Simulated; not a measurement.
## CaSiS3 (model cell, started as cubic perovskite with Si in the octahedra), mode at q = (0.25, -0.5, -0.5) of 173.0i cm⁻¹, pattern of space group no. 98: energy from the parent against largest atomic shift, fitted and tested on a withheld row

System: CaSiS3 (model cell, started as cubic perovskite with Si in the octahedra), mode at q = (0.25, -0.5, -0.5) of 173.0i cm⁻¹, pattern of space group no. 98, 4 Ca, 4 Si and 12 S in the cell. Cell as run: a = 6.393, b = 6.393, c = 10.109 Å, angles 71.6, 71.6, 90.0°, 20 atoms. From the study “CaSiS3 (model cell, started as cubic perovskite with Si in the octahedra): following an unstable mode”.

Method: DFT LDA, scalar-relativistic, plane waves, PAW; PAW set soft_1. Settings shared by all rows: cutoff 420 eV, Methfessel-Paxton occupations, smearing width 0.2 eV. Each path keeps the symmetry of its pattern, so a lower phase may lie along a pattern not tried. A phonon run warned that its eigensolver left some bands unconverged in a pass. The starting cell was built on a prototype and not taken from a measurement, so the phase need not exist.

Computed values, one withheld:

| largest atomic shift (Å) | energy from the parent (meV/atom) |
| --- | --- |
| 0 | 0.00 |
| 0.04 | -0.98 |
| 0.08 | ? |
| 0.14 | -11.42 |
| 0.22 | -26.23 |
| 0.32 | -49.35 |
| 0.45 | -77.57 |
| 0.6 | -91.38 |

**Question.** What energy from the parent should the row at largest atomic shift = 0.08 Å hold? Fit a suitable law to the other rows.

**Law.** Measured from the parent, where it is zero, the energy is expanded in even powers of the amplitude, as for a mode whose two signs are alike. In symbols, E = c2 u² + c4 u⁴ + c6 u⁶, with energy from the parent in meV/atom.

**Fit.** Least squares on 6 rows gives c2 = -598.634, c4 = 1203.24 and c6 = -681.898.

```
largest atomic shift (Å)  computed      fit  computed − fit
                    0.04     -0.98   -0.955          -0.025
                    0.14    -11.42  -11.276          -0.144
                    0.22    -26.23  -26.233           0.003
                    0.32    -49.35  -49.415           0.065
                    0.45    -77.57  -77.545          -0.025
                     0.6    -91.38  -91.383           0.003
```

The quadratic term is negative, so the parent is unstable along this mode; the fit's minimum lies at u = 0.598 Å, 91.4 meV/atom down.

**Prediction.** At largest atomic shift = 0.08 Å the law predicts -3.782 meV/atom. The computed value is -3.88 meV/atom, 0.098 below the prediction. The row lies between fitted rows, so this is an interpolation. The miss is 1.5 times the rms residual of the fit, 0.066.

Wall times in the study that this comes from, which may hold more runs than are used here (LDA, CaSiS3, cutoff 420 eV), all on 4 threads of Arm Neoverse V1, shared host:

| run | atoms | k-mesh | q-mesh | runs | wall time |
| --- | --- | --- | --- | --- | --- |
| SCF | 5 | 4×4×4 | – | 1 | 0.55 s |
| cell relaxation | 5 | 4×4×4 | – | 1 | 1.8 s |
| cell relaxation | 5 | 8×8×8 | – | 2 | 3.9 to 4.9 s each |
| DFPT phonons | 5 | 8×8×8 | – | 1 | 27 s |
| DFPT phonons | 5 | 8×8×8 | 4×4×4 | 1 | 11 min |
| SCF | 10 | 8×8×8 | – | 26 | 4 to 20 s each |
| cell relaxation | 10 | 8×8×8 | – | 6 | 29 s to 1.9 min each |
| DFPT phonons | 10 | 8×8×8 | – | 2 | 8.3 to 13 min each |
| cell relaxation | 10 | 6×6×6 | – | 1 | 13 s |
| DFPT phonons | 10 | 6×6×6 | – | 1 | 4.8 min |
| SCF | 20 | 6×6×6 | – | 16 | 22 to 33 s each |
| cell relaxation | 20 | 6×6×6 | – | 1 | 3.7 min |

[Logs are printed without paths, hosts, clocks, repeated set-up lines and the standing remarks that a program may print on its own settings, such as how far it seeks lower states.]

[Hosts, paths, dates, database ids (printed as entryN), source tags and the programs' standing remarks are cut or masked in the printed files.]
